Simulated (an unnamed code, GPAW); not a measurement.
# 1T-HfS2 under arsenene, AB in an electric field

Wanted: the out-of-plane polarisability of 1T-HfS2 under arsenene, AB.

Main program and level: GPAW 26.7.0 and the unnamed code; unnamed-code plane waves; layer without images along its normal, relaxation of atoms and in-plane cell, with D3(BJ) dispersion, in the first sound run; inputs show where later runs differ.

This is a report of a sequence of runs, with most program output left out.

### 1. Set-up

The cell holds 5 atoms: 2 S, 1 Hf and 2 As. Cell: a = 3.625 Å, b = 3.625 Å, c = 21.612 Å, α = 90.0°, β = 90.0°, γ = 120.0°. Regions: layer 1: 1T-HfS2, 3 atoms (2 S and 1 Hf); layer 2: arsenene, 2 atoms (2 As). Vacuum lies along c.

### 2. Relaxation

The atoms are relaxed first, since the surface dipole, and with it the work function, follows the positions of the outer layers.

File input.yaml:

```yaml
crystal:
  lattice:
    - [3.625, 0.0, 0.0]
    - [-1.8125, 3.1393420887, 0.0]
    - [0.0, 0.0, 21.6121591907]
  atoms:
    - { symbol: S, position: [0.6666666667, 0.3333333333, 0.3238917472] }
    - { symbol: Hf, position: [0.0, 0.0, 0.3982054509] }
    - { symbol: S, position: [0.3333333333, 0.6666666667, 0.4725191546] }
    - { symbol: As, position: [0.0, 0.0, 0.6113299034] }
    - { symbol: As, position: [0.6666666667, 0.3333333333, 0.6761082528] }
  periodic: [true, true, false]
kpoints:
  mp_grid: { grid: [9, 9, 1] }
hamiltonian:
  xc: pbe
  dispersion: d3bj
scf:
  occupations: { method: fermi_dirac, width: 0.05 }
relax:
  f_tol: 0.01
  max_steps: 90
  cell: {}
```

On the command line:

```console
> dft run input.yaml --threads 4 --pin off --max-ram 8192MiB --backend cpu --events-out ev --progress --plain --runs-dir out
```

The job ended after 34 s (4 threads of Intel Xeon Platinum 8488C (Sapphire Rapids), shared host; peak memory 0.93 GiB; 2.1 min of CPU time).

Step by step:

| step | energy less that of the first step (eV) | largest force component (eV/Å) | volume (Å³) |
| --- | --- | --- | --- |
| 1 | 0.0000 | 1.7231 | 444.10 |
| 2 | -0.2426 | 0.6414 | 440.21 |
| 3 | -0.2667 | 0.1413 | 438.19 |
| 4 | -0.2699 | 0.1146 | 438.54 |
| 5 | -0.2707 | 0.2285 | 437.53 |
| 6 | -0.2736 | 0.0249 | 437.82 |
| 7 | -0.2737 | 0.0017 | 437.34 |
| 8* | -0.2735 | 0.0017 | 437.34 |

Relaxation steps marked * repeat the geometry before them on a plane-wave basis chosen anew for their cell, so energy and pressure can jump there.

The run keeps the 6 symmetry operations that it works with, so distortions that break them were not tested.

| cell as run | before | after | change |
| --- | --- | --- | --- |
| a (Å) | 3.625 | 3.597 | -0.8 % |
| b (Å) | 3.625 | 3.597 | -0.8 % |

The atoms that moved most (Å, along periodic axes as changes of fractional coordinates times the final cell, across vacuum about the mean position):

| atom | dx | dy | dz | length |
| --- | --- | --- | --- | --- |
| S1 | 0.000 | 0.000 | 0.180 | 0.180 |
| S3 | 0.000 | 0.000 | -0.103 | 0.103 |
| As5 | 0.000 | 0.000 | -0.062 | 0.062 |
| As4 | 0.000 | 0.000 | -0.051 | 0.051 |
| Hf2 | 0.000 | 0.000 | 0.035 | 0.035 |

The relaxed structure:

```xyz
5
Lattice="3.5973 0.0000 0.0000 -1.7987 3.1154 0.0000 0.0000 0.0000 39.0243" Properties=species:S:1:pos:R:3
S     1.7987    1.0385    7.1799
Hf    0.0000    0.0000    8.6414
S     0.0000    2.0769   10.1097
As    0.0000    0.0000   13.1610
As    1.7987    1.0385   14.5506
```

This step gave:

```
free energy         : -27243.7957 eV
smearing term TS    : 0.003615 eV
gap by band count   : 0.2303 eV
symmetry operations : 6
```

The relaxation lowered the energy of the cell by 0.273 eV.

### 3. Plane waves, PBE

The work function is the vacuum plateau of the electrostatic potential less the Fermi level; a dipole layer lets the two faces have plateaus of their own.

This step: GPAW, PAW setups; slab in vacuum (GPAW 26.7.0).

The cell differs from the one that the last finished run ended in (c 39.024 → 21.371 Å).

File run.py:

```python
import json
import numpy as np
from ase import Atoms
from gpaw import GPAW, PW

slab = Atoms(
    ['S', 'Hf', 'S', 'As', 'As'],
    positions=[
        [1.79865, 1.03845, 7.00000],
        [-0.00000, -0.00000, 8.46153],
        [0.00000, 2.07691, 9.92979],
        [-0.00000, -0.00000, 12.98115],
        [1.79865, 1.03845, 14.37073]],
    cell=[[3.59731, 0.0, -0.0], [-1.79865, 3.11536, -0.0], [-0.0, -0.0, 21.3707]],
    pbc=[True, True, False])

slab.calc = GPAW(mode=PW(400), xc='PBE', kpts={'size': (9, 9, 1), 'gamma': True},
                 occupations={'name': 'fermi-dirac', 'width': 0.05}, nbands='140%',
                 convergence={'density': 1e-05}, maxiter=200,
                 poissonsolver={'dipolelayer': 'xy'},
                 symmetry={'tolerance': 1e-3}, txt='slab.txt')
result = {}
energy = slab.get_potential_energy()
fermi = slab.calc.get_fermi_level()
v = slab.calc.get_electrostatic_potential().mean((0, 1)) - fermi
n = slab.calc.get_pseudo_density().mean((0, 1))
L = slab.cell[2, 2]
z = np.arange(len(v)) * L / len(v)
low, high = slab.positions[:, 2].min(), slab.positions[:, 2].max()
below, above = np.interp([low - 4.8, high + 4.8], z, v)
slopes = [np.interp(x, z, np.gradient(v, z)) for x in (low - 4.8, high + 4.8)]
eps = np.array([[slab.calc.get_eigenvalues(k, s) for k in range(len(slab.calc.get_ibz_k_points()))]
                for s in range(slab.calc.get_number_of_spins())]) - fermi
top, bottom = eps[eps < 0].max(), eps[eps > 0].min()
dipole = slab.get_dipole_moment()[2]
print(f'energy {energy:.4f} eV, Fermi level {fermi:.4f} eV, dipole {dipole:.5f} e A')
print(f'potential 4.8 A off the faces, from the Fermi level: lower {below:.4f} eV, upper {above:.4f} eV')
print(f'slope of the potential there: lower {slopes[0]:.5f}, upper {slopes[1]:.5f} eV/A')
print(f'nearest levels on the mesh: {top:.4f} and {bottom:.4f} eV')
print('magnetic moment', round(slab.get_magnetic_moment(), 3))
result.update(energy=energy, fermi=fermi, dipole=dipole, below=below, above=above, slopes=slopes, edges=[top, bottom],
              z=z.tolist(), v=v.tolist(), n=n.tolist(), positions=slab.positions.tolist(),
              forces=slab.get_forces(apply_constraint=False).tolist(), moments=slab.get_magnetic_moments().tolist())
json.dump(result, open('result.json', 'w'))
```

On the command line:

```console
> OMP_NUM_THREADS=1 OPENBLAS_NUM_THREADS=1 python run.py
```

Numbers from this step:

```yaml
dipole_along_the_normal: 6.37e-4 e·Å
levels_nearest_the_fermi_level_on_the_mesh: -0.1064, 0.1397 eV from the Fermi level
upper_work_function: 5.299 eV
lower_work_function: 5.312 eV
```

Table of electrostatic potential energy of an electron (without an applied field's), less the Fermi level, planar mean by z:

| z (Å) | electrostatic potential energy of an electron (without an applied field's), less the Fermi level, planar mean (eV) |
| --- | --- |
| 0.0 | 5.31 |
| 0.5 | 5.31 |
| 1.0 | 5.31 |
| 1.5 | 5.31 |
| 2.0 | 5.31 |
| 2.5 | 5.31 |
| 3.0 | 5.31 |
| 3.5 | 5.31 |
| 4.0 | 5.31 |
| 4.5 | 5.30 |
| 5.0 | 5.24 |
| 5.5 | 4.96 |
| 6.0 | 3.58 |
| 6.5 | -2.60 |
| 7.0 | -14.3 |
| 7.5 | -7.36 |
| 8.0 | -11.2 |
| 8.5 | -18.1 |
| 9.0 | -9.70 |
| 9.5 | -8.10 |
| 10.0 | -13.7 |
| 10.5 | -1.25 |
| 11.0 | 3.75 |
| 11.5 | 4.30 |
| 12.0 | 2.41 |
| 12.5 | -4.76 |
| 13.0 | -13.7 |
| 13.5 | -7.26 |
| 14.0 | -9.36 |
| 14.5 | -12.5 |
| 15.0 | -1.79 |
| 15.5 | 3.42 |
| 16.0 | 4.82 |
| 16.5 | 5.17 |
| 17.0 | 5.27 |
| 17.5 | 5.29 |
| 18.0 | 5.30 |
| 18.5 | 5.30 |
| 19.0 | 5.30 |
| 19.5 | 5.30 |
| 20.0 | 5.30 |
| 20.5 | 5.30 |
| 21.0 | 5.30 |

Pseudo valence density, planar mean against z:

| z (Å) | pseudo valence density, planar mean (e/Å³) |
| --- | --- |
| 0.00 | -2.4e-6 |
| 0.64 | 2.4e-6 |
| 1.07 | 2.4e-6 |
| 1.71 | -2.2e-6 |
| 2.35 | 3.4e-6 |
| 2.78 | 6.2e-6 |
| 3.42 | 2.5e-5 |
| 4.06 | 2.0e-4 |
| 4.49 | 7.7e-4 |
| 5.13 | 0.00597 |
| 5.77 | 0.0467 |
| 6.20 | 0.160 |
| 6.84 | 0.337 |
| 7.48 | 0.421 |
| 7.91 | 0.488 |
| 8.55 | 0.922 |
| 9.19 | 0.424 |
| 9.62 | 0.417 |
| 10.26 | 0.341 |
| 10.90 | 0.108 |
| 11.54 | 0.0473 |
| 11.97 | 0.104 |
| 12.61 | 0.251 |
| 13.25 | 0.287 |
| 13.68 | 0.391 |
| 14.32 | 0.171 |
| 14.96 | 0.233 |
| 15.39 | 0.0999 |
| 16.03 | 0.0183 |
| 16.67 | 0.00312 |
| 17.10 | 9.8e-4 |
| 17.74 | 1.8e-4 |
| 18.38 | 3.1e-5 |
| 18.81 | 8.4e-6 |
| 19.45 | 4.7e-6 |
| 20.09 | -2.1e-6 |
| 20.52 | -2.3e-6 |
| 21.16 | 2.5e-6 |

Force by atom:

| atom | x (eV/Å) | y (eV/Å) | z (eV/Å) | size |
| --- | --- | --- | --- | --- |
| S1 | 0.000 | 0.000 | -0.117 | 0.117 |
| Hf2 | 0.000 | 0.000 | -0.064 | 0.064 |
| S3 | 0.000 | 0.000 | 0.015 | 0.015 |
| As4 | 0.000 | 0.000 | 0.015 | 0.015 |
| As5 | 0.000 | 0.000 | 0.150 | 0.150 |

The potential is flat to 3.0e-4 eV/Å where it is read, so the vacuum is wide enough. The geometry is the other program's minimum (found with a dispersion term); here the largest force on a free atom is 0.15 eV/Å.

### 4. Field on

A uniform field along the normal polarises the slab; the atoms stay fixed, so this is the electronic response alone.

Edit run.py of step 3 so:

```diff
@@ -4,2 +4,3 @@
 from gpaw import GPAW, PW
+from gpaw.external import ConstantElectricField
 
@@ -20,2 +21,3 @@
                  poissonsolver={'dipolelayer': 'xy'},
+                 external=ConstantElectricField(-0.2, [0, 0, 1]),
                  symmetry={'tolerance': 1e-3}, txt='slab.txt')
```

This step gave:

```
dipole along the normal                                         : -0.1127 e·Å
levels nearest the Fermi level on the mesh                      : -0.1516, 0.1847 eV from the Fermi level
potential below the slab, the applied field's own ramp left out : 4.437 eV from the Fermi level
potential above the slab, the applied field's own ramp left out : 6.256 eV from the Fermi level
```

The electrostatic potential energy of an electron (without an applied field's), less the Fermi level, planar mean oscillates, so the rows of the table below give means over windows of 2.14 Å about each position, cut where the curve ends. Its maxima inside the range that stand out by 2 % of the span (Å: eV): 7.6: -7.36, 9.3: -6.92, 11.4: 4.51, 13.7: -5.62, 20.4: 6.26. Its minima: 7.1: -15.2, 8.4: -18.7, 9.9: -14.7, 13.0: -13.3, 14.3: -13.1.

The electrostatic potential energy of an electron (without an applied field's), less the Fermi level, planar mean by z; means over each step:

| z (Å) | electrostatic potential energy of an electron (without an applied field's), less the Fermi level, planar mean (eV) |
| --- | --- |
| 1.07 | 4.52 |
| 3.21 | 4.44 |
| 5.35 | 3.50 |
| 7.49 | -11.5 |
| 9.63 | -9.40 |
| 11.77 | 0.906 |
| 13.91 | -9.16 |
| 16.05 | 4.89 |
| 18.19 | 6.25 |
| 20.33 | 6.21 |

Force by atom:

| atom | x (eV/Å) | y (eV/Å) | z (eV/Å) | size |
| --- | --- | --- | --- | --- |
| S1 | 0.000 | 0.000 | -0.081 | 0.081 |
| Hf2 | 0.000 | 0.000 | -0.122 | 0.122 |
| S3 | 0.000 | 0.000 | 0.038 | 0.038 |
| As4 | 0.000 | 0.000 | 0.028 | 0.028 |
| As5 | 0.000 | 0.000 | 0.137 | 0.137 |

The dipole is now -0.113 e Å, against 6.4e-4 in the run without a field.

### 5. Field on

Edit run.py of step 4 so:

```diff
@@ -21,3 +21,3 @@
                  poissonsolver={'dipolelayer': 'xy'},
-                 external=ConstantElectricField(-0.2, [0, 0, 1]),
+                 external=ConstantElectricField(-0.1, [0, 0, 1]),
                  symmetry={'tolerance': 1e-3}, txt='slab.txt')
```

This step gave:

```
dipole along the normal                                         : -0.05615 e·Å
levels nearest the Fermi level on the mesh                      : -0.1266, 0.1603 eV from the Fermi level
potential below the slab, the applied field's own ramp left out : 4.872 eV from the Fermi level
potential above the slab, the applied field's own ramp left out : 5.779 eV from the Fermi level
```

The electrostatic potential energy of an electron (without an applied field's), less the Fermi level, planar mean oscillates, so the rows of the table below give means over windows of 1 Å about each position, cut where the curve ends. Its maxima inside the range that stand out by 2 % of the span (Å: eV): 7.6: -7.08, 9.3: -6.80, 11.3: 4.44, 13.7: -5.90. Its minima: 7.1: -14.9, 8.4: -18.5, 9.9: -14.6, 13.0: -13.6, 14.3: -13.4.

The electrostatic potential energy of an electron (without an applied field's), less the Fermi level, planar mean by z; means over each step:

z (Å), electrostatic potential energy of an electron (without an applied field's), less the Fermi level, planar mean (eV) and a bar from the least value:
```
        0        5.0 #############################
        1        4.9 ############################
        2        4.9 ############################
        3        4.9 ############################
        4        4.9 ############################
        5        4.8 ############################
        6        2.4 ########################
        7      -10.5 ###
        8      -12.1 
        9      -11.2 ##
       10       -9.9 ####
       11        3.1 #########################
       12        1.7 #######################
       13      -10.3 ###
       14       -9.4 #####
       15       -2.5 ################
       16        5.1 #############################
       17        5.7 ##############################
       18        5.8 ##############################
       19        5.8 ##############################
       20        5.8 ##############################
       21        5.7 ##############################
```

Force by atom:

| atom | x (eV/Å) | y (eV/Å) | z (eV/Å) | size |
| --- | --- | --- | --- | --- |
| S1 | 0.000 | 0.000 | -0.100 | 0.100 |
| Hf2 | 0.000 | 0.000 | -0.092 | 0.092 |
| S3 | 0.000 | 0.000 | 0.026 | 0.026 |
| As4 | 0.000 | 0.000 | 0.022 | 0.022 |
| As5 | 0.000 | 0.000 | 0.143 | 0.143 |

The dipole is now -0.0561 e Å, against 6.4e-4 in the run without a field.

### 6. Field on

Edit run.py of step 5 so:

```diff
@@ -21,3 +21,3 @@
                  poissonsolver={'dipolelayer': 'xy'},
-                 external=ConstantElectricField(-0.1, [0, 0, 1]),
+                 external=ConstantElectricField(-0.05, [0, 0, 1]),
                  symmetry={'tolerance': 1e-3}, txt='slab.txt')
```

### 7. Field on

Edit run.py of step 6 so:

```diff
@@ -21,3 +21,3 @@
                  poissonsolver={'dipolelayer': 'xy'},
-                 external=ConstantElectricField(-0.05, [0, 0, 1]),
+                 external=ConstantElectricField(0.05, [0, 0, 1]),
                  symmetry={'tolerance': 1e-3}, txt='slab.txt')
```

### 8. Field on

Edit run.py of step 7 so:

```diff
@@ -21,3 +21,3 @@
                  poissonsolver={'dipolelayer': 'xy'},
-                 external=ConstantElectricField(0.05, [0, 0, 1]),
+                 external=ConstantElectricField(0.1, [0, 0, 1]),
                  symmetry={'tolerance': 1e-3}, txt='slab.txt')
```

The dipole is now 0.0581 e Å, against 6.4e-4 in the run without a field.

### 9. In a field

Edit run.py of step 8 so:

```diff
@@ -21,3 +21,3 @@
                  poissonsolver={'dipolelayer': 'xy'},
-                 external=ConstantElectricField(0.1, [0, 0, 1]),
+                 external=ConstantElectricField(0.2, [0, 0, 1]),
                  symmetry={'tolerance': 1e-3}, txt='slab.txt')
```

The dipole is now 0.116 e Å, against 6.4e-4 in the run without a field.

### 10. In a field

Edit run.py of step 9 so:

```diff
@@ -21,3 +21,3 @@
                  poissonsolver={'dipolelayer': 'xy'},
-                 external=ConstantElectricField(0.2, [0, 0, 1]),
+                 external=ConstantElectricField(0.3, [0, 0, 1]),
                  symmetry={'tolerance': 1e-3}, txt='slab.txt')
```

Table of electrostatic potential energy of an electron (without an applied field's), less the Fermi level, planar mean by z:

| z (Å) | electrostatic potential energy of an electron (without an applied field's), less the Fermi level, planar mean (eV) |
| --- | --- |
| 0.0 | 5.25 |
| 0.5 | 6.66 |
| 1.0 | 6.66 |
| 1.5 | 6.66 |
| 2.0 | 6.66 |
| 2.5 | 6.66 |
| 3.0 | 6.66 |
| 3.5 | 6.66 |
| 4.0 | 6.65 |
| 4.5 | 6.64 |
| 5.0 | 6.57 |
| 5.5 | 6.27 |
| 6.0 | 4.84 |
| 6.5 | -1.43 |
| 7.0 | -13.3 |
| 7.5 | -6.46 |
| 8.0 | -10.4 |
| 8.5 | -17.5 |
| 9.0 | -9.22 |
| 9.5 | -7.78 |
| 10.0 | -13.5 |
| 10.5 | -1.21 |
| 11.0 | 3.64 |
| 11.5 | 4.07 |
| 12.0 | 2.05 |
| 12.5 | -5.26 |
| 13.0 | -14.3 |
| 13.5 | -8.07 |
| 14.0 | -10.3 |
| 14.5 | -13.6 |
| 15.0 | -3.02 |
| 15.5 | 2.08 |
| 16.0 | 3.42 |
| 16.5 | 3.74 |
| 17.0 | 3.82 |
| 17.5 | 3.84 |
| 18.0 | 3.85 |
| 18.5 | 3.85 |
| 19.0 | 3.85 |
| 19.5 | 3.85 |
| 20.0 | 3.85 |
| 20.5 | 3.85 |
| 21.0 | 3.98 |

The dipole is now 0.174 e Å, against 6.4e-4 in the run without a field.

### 11. The series

The members are put on one axis.

This step: induced dipole against applied field (GPAW 26.7.0).

Table of dipole along the normal by field:

| field (V/Å) | dipole along the normal (e·Å) |
| --- | --- |
| -0.200 | -0.113 |
| -0.100 | -0.0561 |
| -0.050 | -0.0277 |
| 0.000 | 6.4e-4 |
| 0.050 | 0.0294 |
| 0.100 | 0.0581 |
| 0.200 | 0.116 |
| 0.300 | 0.174 |

### 12. A changed run

One more run, with changed settings.

This step: GPAW, PAW setups; slab in vacuum (GPAW 26.7.0).

Edit run.py of step 10 so:

```diff
@@ -3,4 +3,3 @@
 from ase import Atoms
-from gpaw import GPAW, PW
-from gpaw.external import ConstantElectricField
+from gpaw import GPAW
 
@@ -17,7 +16,6 @@
 
-slab.calc = GPAW(mode=PW(400), xc='PBE', kpts={'size': (9, 9, 1), 'gamma': True},
+slab.calc = GPAW(mode='fd', h=0.4, xc='PBE', kpts={'size': (9, 9, 1), 'gamma': True},
                  occupations={'name': 'fermi-dirac', 'width': 0.05}, nbands='140%',
-                 convergence={'density': 1e-05}, maxiter=200,
+                 convergence={'density': 1e-05}, maxiter=50,
                  poissonsolver={'dipolelayer': 'xy'},
-                 external=ConstantElectricField(0.3, [0, 0, 1]),
                  symmetry={'tolerance': 1e-3}, txt='slab.txt')
```

The run finished. A setting was moved off its sound value on purpose, so it serves as a test and not as the result.

The fault put into the input: a grid far too coarse (mode = "fd" and h = 0.4).

Side by side:

| quantity | this run | sound run | difference |
| --- | --- | --- | --- |
| dipole along the normal (e·Å) | -0.0054416 | 6.373e-4 | -0.00608 |
| upper work function (eV) | 5.4037 | 5.2990 | 0.105 |
| lower work function (eV) | 5.3153 | 5.3125 | 0.00286 |

One result that differs is the upper work function, 5.40 eV against 5.30 eV.

### 13. Outcome

```
work function, upper and lower face            : 5.299 and 5.312 eV
dipole along the normal                        : 6.4e-4 e Å
induced dipole per field                       : 0.573 e Å per V/Å
out-of-plane polarisability per area, α/(ε0 A) : 9.25 Å
```

The field induces 0.573 e Å per V/Å, a polarisable thickness α/(ε0 A) of 9.25 Å beside 7.37 Å between the outermost nuclei. A perfect conductor would give the distance between its two image planes; a dielectric of thickness t gives t(1 - 1/ε). The induced dipole is linear in the field over this range. The layers' spacing was relaxed with a D3(BJ) dispersion term, which the later single points do not need. The two layers were forced onto one 1×1 cell, so each is strained from its own lattice constant, in some pairs by much; the numbers describe this forced stack. The small printed dipole stands for a step of -10 meV from the lower to the upper face, and the probes find -13 meV; values this small are near the numerical noise of both. The layer's cell and atoms come from the relaxation; spin-orbit coupling and temperature are left out.

[Logs are printed without paths, hosts, clocks, repeated set-up lines and the standing remarks that a program may print on its own settings, such as how far it seeks lower states.]

[Hosts, paths, dates, database ids (printed as entryN), source tags and the programs' standing remarks are cut or masked in the printed files.]
